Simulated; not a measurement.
# Ga2SSe bilayer (AA') in a perpendicular field, part 2 of 3

What dipole does a perpendicular field induce in the Ga2SSe bilayer (AA'), and does the gap follow? A positive field points along +c.

Plane-wave DFT, PBE-D3(BJ), built-in PAW (the session's first sound run).

So far. Step 2 (Relaxation): The lattice constant a goes from 3.705 to 3.681 Å.

**3. Atoms held, field 0, start network**

A sawtooth potential applies the field, turning back in the middle of the vacuum. With the dipole correction the typed value is the field outside the slab. The induced dipole is small, so the SCF threshold is tight.

The cell differs from the one that the last finished run ended in (c 55.009 → 30.581 Å).

File input.yaml:

```yaml
crystal:
  lattice:
    - [3.681277292, 0.0, 0.0]
    - [-1.840638646, 3.1880796532, 0.0]
    - [0.0, 0.0, 30.5812838475]
  atoms:
    - { symbol: Se, position: [0.3333333333, 0.6666666667, 0.294297651] }
    - { symbol: Ga, position: [0.0, 0.0, 0.3342379696] }
    - { symbol: Ga, position: [0.0, 0.0, 0.4142378415] }
    - { symbol: S, position: [0.3333333333, 0.6666666667, 0.4484498413] }
    - { symbol: Se, position: [0.0, 0.0, 0.5515317429] }
    - { symbol: Ga, position: [0.3333333333, 0.6666666667, 0.5913654326] }
    - { symbol: Ga, position: [0.3333333333, 0.6666666667, 0.6713806347] }
    - { symbol: S, position: [0.0, 0.0, 0.705702349] }
kpoints:
  mp_grid: { grid: [18, 18, 1] }
  band_path:
    path: [[0, 0, 0], [0.5, 0, 0], [0.33333333, 0.33333333, 0], [0, 0, 0]]
    npoints: 16
hamiltonian:
  xc: pbe
  dispersion: d3bj
scf:
  occupations: { method: fermi_dirac, width: 0.05 }
  convergence: { dr2_threshold: 1.0e-10 }
efield:
  axis: 3
  dipole_correction: true
  ramp_position: 0.97
  ramp_width: 0.06
  amplitude: 0
output:
  dos: { projected: true, e_range: [-6, 5] }
  bader: true
  write_potential: true
  write_density: true
  volumetric_format: npy
  elf: true
```

The run is started by

```bash
$ dft run input.yaml --threads 4 --pin off --max-ram 12288MiB --backend cpu --events-out ev --progress --plain --runs-dir out
```

Numbers of over 12 decimals in the logs are rounded to 6 here.

Output:

```text
[...]
Crystal: 8 atoms, lattice volume = 358.908 Å³
Basis set: ecut = 420 eV, 7027 PW (Γ)
Bands: 58, of which v1, the nominal top of the filled ones, is band 48 counted from 1 (47 counted from 0)
Symmetry: 6 space group operations
[...]
k-points: 37 of 324 (time reversal used)
[...]
SCF iter   1: F=—  HF=-27881.202347 eV  |F-HF|=—  |Δ(HF+E_count)|=         —  Δρ=1.39e-3  dr2=4.60e-2  ethr=1.77e-3  p=-0.001 e·Å  D=-3.50e-4 V/Å  ΔV_dip=0.01 eV  dr2_dipole=1.64e-2  V_vac-E_F(+/−)=4.94/4.93 eV  ⟨swp⟩=7.7  Hψ=9186  notcnv=0  defer=4
efield: sawtooth ramp at fractional position 0.9700 (set: `efield.ramp_position`, or a place that a band, a saddle search or an elastic batch's reference lends), width 0.0600; the density the first Hamiltonian is built on has a dipole p = -0.001 e·Å; the dipole correction subtracts the counter field D = -3.50e-4 V/Å, which shifts the + side's vacuum level by +0.01 eV against the − side's; the planar-averaged density in the ramp window peaks in size at 1.3e-5 e/Å³
[...]
SCF iter   2: F=—  HF=-27881.199704 eV  |F-HF|=—  |Δ(HF+E_count)|=   2.64e-3  Δρ=1.31e-3  dr2=3.89e-2  ethr=4.80e-5  p=-0.057 e·Å  D=-2.88e-2 V/Å  ΔV_dip=0.88 eV  dr2_dipole=1.60e-2  V_vac-E_F(+/−)=5.18/4.30 eV  ⟨swp⟩=2.8  Hψ=3409  notcnv=0  defer=141
[...]
SCF iter  13: F=-27881.194253 eV  HF=-27881.194253 eV  |F-HF|=3.64e-12  |Δ(HF+E_count)|=  8.73e-11  Δρ=3.72e-8  dr2=5.63e-12  ethr=1.00e-12  p=-0.032 e·Å  D=-1.62e-2 V/Å  ΔV_dip=0.49 eV  dr2_dipole=1.39e-12  V_vac-E_F(+/−)=5.02/4.53 eV  ⟨swp⟩=2.0  Hψ=4069  notcnv=0
SCF 1 converged in 13 iterations: F = -27881.194253 eV  dr2 = 5.63e-12
[...]
NSCF: frozen V_eff on 49 k-points
efield: sawtooth ramp at fractional position 0.9700 (kept from the solve that this one continues, or follows in the run), width 0.0600; the density the first Hamiltonian is built on has a dipole p = -0.032 e·Å; the dipole correction subtracts the counter field D = -1.62e-2 V/Å, which shifts the + side's vacuum level by +0.49 eV against the − side's; the planar-averaged density in the ramp window peaks in size at 6.7e-6 e/Å³
[...]
SCF converged after 13 iterations
Free energy (F): -27881.194253 eV
[...]
Internal energy: -27881.194253 eV  (E = F + TS)
E sigma→0 (E₀):  -27881.194253 eV
Fermi energy:    1.459607 eV
Dipole field:    D = -0.016151 V/Å  (p = -0.032034 e·Å, saw-weighted, corrected)
Work function:   Φ+ = 5.0235 eV   Φ− = 4.5296 eV
Levels:          The Fermi level and band energies are counted from a zero that moves with the ramp; work functions are not
[...]
--- Band table (eV; the first three rows and the last of 37) ---
  k-point 0: bands = [... 44 lower, -0.0242, 0.1736, 0.1736, 0.5046, 2.2636, 2.7780, 3.4707, 3.7676, ... 6 higher]
  k-point 1: bands = [... 44 lower, -0.0800, 0.0107, 0.1182, 0.5344, 2.4843, 2.9513, 3.6954, 3.9877, ... 6 higher]
  k-point 2: bands = [... 44 lower, -0.2325, -0.0332, -0.0296, 0.5444, 2.9263, 3.3133, 4.0310, 4.3068, ... 6 higher]
  k-point 36: bands = [... 44 lower, -1.4541, -1.4400, -1.0579, -1.0544, 2.6616, 3.0253, 3.6804, 3.9140, ... 6 higher]
--- Bader charges: 8 sites ---
  site symbol  charge [e]  shift [e]
     0     Se     -0.6670     0.0010
     1     Ga      0.6596     0.0010
     2     Ga      0.8291     0.0020
     3      S     -0.8259     0.0020
     4     Se     -0.6618     0.0010
     5     Ga      0.6589     0.0010
     6     Ga      0.8302     0.0020
     7      S     -0.8231     0.0020
  estimated error of the sums over rays = 3.4e-4 e
```

The job ended after 59 s (4 threads of Arm Neoverse V2, shared host; peak memory 1.3 GiB).

In the SCF lines HF is the Harris–Foulkes energy and dr2 the Hartree energy of the density residual, in eV; the loop may stop once dr2 is under the threshold and the program's other checks hold. Hψ counts applications of the Hamiltonian.

Numbers from this step:

```
dipole along the normal            : -0.03203 e·Å
gap along the path                 : 1.716 eV
smallest direct gap along the path : 1.759 eV
step between the vacuum levels     : 0.4939 eV
ionisation energy, upper face      : 5.936 eV
electron affinity, upper face      : 4.219 eV
ionisation energy, lower face      : 5.442 eV
gap, the smaller of path and mesh  : 1.716 eV
```

Running mean over a fixed 2.7 Å (it still follows the layers) of the planar mean; the ramp of the sawtooth is left out. Table of electron's electrostatic potential energy less the Fermi level by z:

```tsv
z (Å)	electron's electrostatic potential energy less the Fermi level (eV)
4	4.53
5	4.53
6	4.49
7	3.71
8	0.595
9	-3.36
10	-4.26
11	-2.63
12	-3.05
13	-5.21
14	-3.11
15	0.445
16	0.0184
17	-3.59
18	-3.80
19	-2.28
20	-3.07
21	-4.96
22	-2.24
23	2.43
24	4.84
25	5.01
26	5.02
27	5.02
```

The density of states has structure finer than the step of the table below, so its rows give means over 0.2 eV, whole bins alone (the curve runs from -6 to 2.79 eV). Peaks (eV: height): -4.37: 8.84, -3.66: 10.5, -3.02: 12.6, -2.72: 13.4, -2.53: 11.8, -2.31: 8.56, -1.48: 8.52.

The density of states by energy, zero at the Fermi level of the run, which the smearing sets inside the gap; means over each step:

```tsv
energy (eV)	density of states (states/eV a cell)
-5.8	0.959
-5.6	0.889
-5.4	1.17
-5.2	1.43
-5.0	2.13
-4.8	5.02
-4.6	5.42
-4.4	5.72
-4.2	4.86
-4.0	4.08
-3.8	5.45
-3.6	7.45
-3.4	6.70
-3.2	6.00
-3.0	9.09
-2.8	8.59
-2.6	6.59
-2.4	4.96
-2.2	4.53
-2.0	3.36
-1.8	3.20
-1.6	3.48
-1.4	2.78
-1.2	0.999
-1.0	1.52
-0.8	0
-0.6	0
-0.4	0
-0.2	0
0.0	0
0.2	0
0.4	0
0.6	0
0.8	0.0749
1.0	1.05
1.2	1.87
1.4	4.20
1.6	5.31
1.8	6.58
2.0	6.17
2.2	6.18
2.4	4.73
2.6	2.55
```

Projected DOS per atom over height of the atomic layer and energy from the Fermi level. Layers: Se Ga Ga S Se Ga Ga S from below.

Ten even steps from '_' (0.00 states/eV) to '@' (1.90 states/eV), each cell a mean:
```
__..____..--::..
::==--::--====--
--====----====--
::--==::....::..
____....________
________________
________________
________________
________________
________..____..
::____::--..__::
==..__..--......
==::....++::::--
**::::==@@::..**
@@::..####::..%%
**::..**--..::@@
==..::%%--..::++
--....====::::++
==::--**--....--
......--..__..::
______..________
________________
```
Columns: height of the atomic layer (Å) from 9 to 21.6 (not evenly spaced); rows upwards: energy from the Fermi level (eV) from -5.96 to 2.77.

Electronic bands along the path, in eV, zero at the Fermi level of the run, which the smearing sets inside the gap:

```tsv
point	band 45	band 46	band 47	band 48	band 49	band 50	band 51	band 52
Γ	-1.48	-1.29	-1.29	-0.95	0.80	1.32	2.01	2.31
halfway	-2.26	-2.06	-1.53	-1.22	1.56	1.87	1.96	2.21
M	-2.84	-2.69	-2.63	-2.34	0.87	1.16	1.30	1.55
halfway	-3.00	-2.80	-2.58	-2.34	1.48	1.74	1.85	2.23
K	-2.91	-2.90	-2.52	-2.51	1.20	1.57	2.22	2.45
halfway	-2.97	-2.77	-1.57	-1.32	2.18	2.34	2.48	2.65
Γ	-1.48	-1.29	-1.29	-0.95	0.80	1.32	2.01	2.31
```

Valence density in the ca plane at fractional y = 0.667, with atoms of Se and S and Ga within 0.2 Å of it. It is the smooth field of the valence electrons, not physical close to the nuclei.

Values in e/Å³, 6 rows by 16 columns, each cell a mean:
```
 0  0  0  0  0  0  0  0  0  0  0  0  0  0  0  0
 0  0  0  0  0  0  0  0  0  0  0  0  0  0  0  0
 0  0  0  0  0  0  0  1  0  0  0  0  1  0  0  0
 0  0  0  0  0  0  1 16  1  0  0  1  1  0  0  0
 0  0  0  0  0  0  1  9  1  0  0  1  1  0  0  0
 0  0  0  0  0  0  0  1  0  0  0  0  0  0  0  0
```
Columns run along c (16.0 Å, from fractional 0.05 to 0.58 of the cell), rows up along a (3.7 Å). Atoms in or near the plane, at fractional coordinates: Se at (0.29, 0.33), S at (0.45, 0.33).

Electrostatic potential energy in the ca plane at fractional y = 0.667, with atoms of Se and S and Ga within 0.2 Å of it. With pseudopotentials it is smooth inside the atoms' cores, unlike the true potential.

Ten even steps from '0' (-24 eV) to '9' (6 eV), each cell a mean:
```
99999999999887678887767889999987678889999888
99999999999887678887667899999987678899999988
99999999998887778888777889999987778888999888
99999999976567888998877678999998877667888666
99999999742226889999874114899999863124775212
99999999524423899999850000699999840001662000
99999998425632799999840000599999730001562000
99999999623414899999850001699999841001673000
99999999842236889999875225899999874225786323
99999999987677788988877778999998877778888777
```
Columns run along c (16.0 Å, from fractional 0.17 to 0.69 of the cell; values clipped at the 3rd and 97th percentile), rows up along a (3.7 Å). Atoms in or near the plane, at fractional coordinates: Se at (0.29, 0.33), S at (0.45, 0.33), Ga at (0.59, 0.33), Ga at (0.67, 0.33).

ELF in the ca plane at fractional y = 0.667, with atoms of Se and S and Ga within 0.2 Å of it. It is the smooth field of the valence electrons, not physical close to the nuclei.

Ten even steps from '0' (0.00) to '9' (0.93), each cell a mean:
```
00000000123332223443223321001467776421111236
00000000001122224553222110001577776420000146
00000001234443223443223432100367776421111235
00000135677776422222357877510145654323443223
00001368888787521001478889840012332223664222
00002479985467530002587449971001221002563100
00002579983157630002586129982000121002563010
00002478986577530001588559971001221012563101
00001357888887521111478889840013432223564222
00000124677775322222346776410245665323443234
```
Columns run along c (16.0 Å, from fractional 0.17 to 0.69 of the cell), rows up along a (3.7 Å). Atoms in or near the plane, at fractional coordinates: Se at (0.29, 0.33), S at (0.45, 0.33), Ga at (0.59, 0.33), Ga at (0.67, 0.33).

The gap is 1.72 eV, with the valence edge 5.94 eV and the conduction edge 4.22 eV under the upper vacuum level.

**4. Atoms held, field 0.05 V/Å**

input.yaml: that of step 3 with these lines changed.

```diff
@@ -30,6 +30,4 @@
   ramp_width: 0.06
-  amplitude: 0
+  amplitude: 0.05
 output:
-  dos: { projected: true, e_range: [-6, 5] }
-  bader: true
   write_potential: true
@@ -37,2 +35 @@
   volumetric_format: npy
-  elf: true
```

Output:

```text
[...]
Crystal: 8 atoms, lattice volume = 358.908 Å³
Basis set: ecut = 420 eV, 7027 PW (Γ)
Bands: 58, of which v1, the nominal top of the filled ones, is band 48 counted from 1 (47 counted from 0)
Symmetry: 6 space group operations
[...]
k-points: 37 of 324 (time reversal used)
[...]
k-point 0: bands = [... 44 lower, -0.0678, 0.1957, 0.1957, 0.5146, 2.2446, 2.7989, 3.4337, 3.7917, ... 6 higher]
  k-point 1: bands = [... 44 lower, -0.1236, 0.0225, 0.1403, 0.5442, 2.4640, 2.9740, 3.6578, 4.0120, ... 6 higher]
  k-point 2: bands = [... 44 lower, -0.2760, -0.0392, -0.0111, 0.5558, 2.9026, 3.3394, 3.9943, 4.3318, ... 6 higher]
  k-point 36: bands = [... 44 lower, -1.4731, -1.4640, -1.0459, -1.0322, 2.6365, 3.0443, 3.6460, 3.9415, ... 6 higher]
[key lines of the parts left out:]
SCF converged after 15 iterations
Free energy (F): -27881.193715 eV
Fermi energy:    1.455040 eV
Dipole field:    D = 0.005294 V/Å  (p = 0.010501 e·Å, saw-weighted, corrected)
```

Run time: 43 s. Hardware: 4 threads; peak memory 1.2 GiB.

The dipole is 0.0105 e·Å, 0.0425 e·Å from its value without field, and the gap 1.686 eV.

**5. Single point, field -0.05 V/Å**

input.yaml: that of step 4 with these lines changed.

```diff
@@ -30,3 +30,3 @@
   ramp_width: 0.06
-  amplitude: 0.05
+  amplitude: -0.05
 output:
```

Output:

```text
[...]
Crystal: 8 atoms, lattice volume = 358.908 Å³
Basis set: ecut = 420 eV, 7027 PW (Γ)
Bands: 58, of which v1, the nominal top of the filled ones, is band 48 counted from 1 (47 counted from 0)
Symmetry: 6 space group operations
[...]
k-points: 37 of 324 (time reversal used)
[...]
k-point 0: bands = [... 44 lower, 0.0193, 0.1513, 0.1513, 0.4967, 2.2797, 2.7595, 3.5066, 3.7444, ... 6 higher]
  k-point 1: bands = [... 44 lower, -0.0366, -0.0010, 0.0959, 0.5271, 2.5015, 2.9312, 3.7317, 3.9643, ... 6 higher]
  k-point 2: bands = [... 44 lower, -0.1892, -0.0555, -0.0225, 0.5357, 2.9468, 3.2898, 4.0662, 4.2828, ... 6 higher]
  k-point 36: bands = [... 44 lower, -1.4466, -1.4092, -1.0743, -1.0659, 2.6830, 3.0096, 3.7146, 3.8859, ... 6 higher]
[key lines of the parts left out:]
SCF converged after 15 iterations
Free energy (F): -27881.196918 eV
Fermi energy:    1.464229 eV
Dipole field:    D = -0.037595 V/Å  (p = -0.074567 e·Å, saw-weighted, corrected)
```

It took 42 s on 4 threads; peak memory 1.2 GiB.

The dipole is -0.0746 e·Å, -0.0425 e·Å from its value without field, and the gap 1.740 eV.

**6. Single point, field 0.1 V/Å**

input.yaml: that of step 5 with these lines changed.

```diff
@@ -28,5 +28,5 @@
   dipole_correction: true
-  ramp_position: 0.97
-  ramp_width: 0.06
-  amplitude: -0.05
+  ramp_position: 0.9591
+  ramp_width: 0.0768
+  amplitude: 0.1
 output:
```

Output:

```text
[...]
Crystal: 8 atoms, lattice volume = 358.908 Å³
Basis set: ecut = 420 eV, 7027 PW (Γ)
Bands: 58, of which v1, the nominal top of the filled ones, is band 48 counted from 1 (47 counted from 0)
Symmetry: 6 space group operations
[...]
k-points: 37 of 324 (time reversal used)
[...]
k-point 0: bands = [... 44 lower, -0.1059, 0.2232, 0.2232, 0.5321, 2.2287, 2.8273, 3.4015, 3.8220, ... 6 higher]
  k-point 1: bands = [... 44 lower, -0.1616, 0.0400, 0.1678, 0.5618, 2.4468, 3.0042, 3.6252, 4.0424, ... 6 higher]
  k-point 2: bands = [... 44 lower, -0.3140, -0.0453, 0.0164, 0.5753, 2.8822, 3.3728, 3.9623, 4.3627, ... 6 higher]
  k-point 36: bands = [... 44 lower, -1.5019, -1.4693, -1.0249, -1.0029, 2.6142, 3.0711, 3.6169, 3.9739, ... 6 higher]
[key lines of the parts left out:]
SCF converged after 15 iterations
Free energy (F): -27881.195304 eV
Fermi energy:    1.456266 eV
Dipole field:    D = 0.026756 V/Å  (p = 0.053070 e·Å, saw-weighted, corrected)
```

Elapsed: 43 s, on 4 threads; peak memory 1.2 GiB.

The dipole is 0.0531 e·Å, 0.0851 e·Å from its value without field, and the gap 1.651 eV.

**7. Single point, field 0.2 V/Å**

input.yaml: that of step 6 with these lines changed.

```diff
@@ -30,3 +30,3 @@
   ramp_width: 0.0768
-  amplitude: 0.1
+  amplitude: 0.2
 output:
```

Output:

```text
[...]
Crystal: 8 atoms, lattice volume = 358.908 Å³
Basis set: ecut = 420 eV, 7027 PW (Γ)
Bands: 58, of which v1, the nominal top of the filled ones, is band 48 counted from 1 (47 counted from 0)
Symmetry: 6 space group operations
[...]
k-points: 37 of 324 (time reversal used)
[...]
k-point 0: bands = [... 44 lower, -0.1890, 0.2705, 0.2705, 0.5649, 2.1848, 2.8813, 3.3292, 3.8763, ... 6 higher]
  k-point 1: bands = [... 44 lower, -0.2448, 0.0694, 0.2151, 0.5957, 2.4001, 3.0615, 3.5517, 4.0967, ... 6 higher]
  k-point 2: bands = [... 44 lower, -0.3970, -0.0690, 0.0637, 0.6132, 2.8297, 3.4352, 3.8900, 4.4176, ... 6 higher]
  k-point 36: bands = [... 44 lower, -1.5686, -1.4843, -0.9821, -0.9484, 2.5576, 3.1216, 3.5512, 4.0292, ... 6 higher]
[key lines of the parts left out:]
SCF converged after 16 iterations
Free energy (F): -27881.204870 eV
Fermi energy:    1.452586 eV
Dipole field:    D = 0.069704 V/Å  (p = 0.138255 e·Å, saw-weighted, corrected)
```

It took 44 s on 4 threads; peak memory 1.2 GiB; 2.9 min of CPU time.

The dipole is 0.138 e·Å, 0.170 e·Å from its value without field, and the gap 1.570 eV.

**8. Atoms held, field 0.3 V/Å**

input.yaml: that of step 7 with these lines changed.

```diff
@@ -28,6 +28,8 @@
   dipole_correction: true
-  ramp_position: 0.9591
-  ramp_width: 0.0768
-  amplitude: 0.2
+  ramp_position: 0.9568
+  ramp_width: 0.0815
+  amplitude: 0.3
 output:
+  dos: { projected: true, e_range: [-6, 5] }
+  bader: true
   write_potential: true
@@ -35 +37,2 @@
   volumetric_format: npy
+  elf: true
```

Output:

```text
[...]
Crystal: 8 atoms, lattice volume = 358.908 Å³
Basis set: ecut = 420 eV, 7027 PW (Γ)
Bands: 58, of which v1, the nominal top of the filled ones, is band 48 counted from 1 (47 counted from 0)
Symmetry: 6 space group operations
[...]
k-points: 37 of 324 (time reversal used)
[...]
--- Bader charges: 8 sites ---
  site symbol  charge [e]  shift [e]
     0     Se     -0.6846     0.0010
     1     Ga      0.6557     0.0010
     2     Ga      0.8343     0.0020
     3      S     -0.8155     0.0020
     4     Se     -0.6737     0.0010
     5     Ga      0.6551     0.0010
     6     Ga      0.8359     0.0020
     7      S     -0.8072     0.0020
  estimated error of the sums over rays = 4.3e-4 e
[key lines of the parts left out:]
SCF converged after 16 iterations
Free energy (F): -27881.222960 eV
Fermi energy:    1.449358 eV
Dipole field:    D = 0.112718 V/Å  (p = 0.223571 e·Å, saw-weighted, corrected)
```

It took 65 s on 4 threads; peak memory 1.3 GiB.

The dipole is 0.224 e·Å, 0.256 e·Å from its value without field, and the gap 1.477 eV.

(Part 2 of 3 ends here.)

[Logs are printed without paths, hosts, clocks, repeated set-up lines and the standing remarks that a program may print on its own settings, such as how far it seeks lower states.]

[Hosts, paths, dates, database ids (printed as entryN), source tags and the programs' standing remarks are cut or masked in the printed files.]

[Maps of the electrostatic potential energy from the program leave out the sawtooth potential of an applied field or a dipole correction, so their vacuum need not be flat; planar profiles and work functions include it.]

[The density of states shown here was stored with 400 of the rows of the run's finer table, so its peaks can read low, often by over a quarter, or be missed, and its means over a window can be off by a tenth or more.]
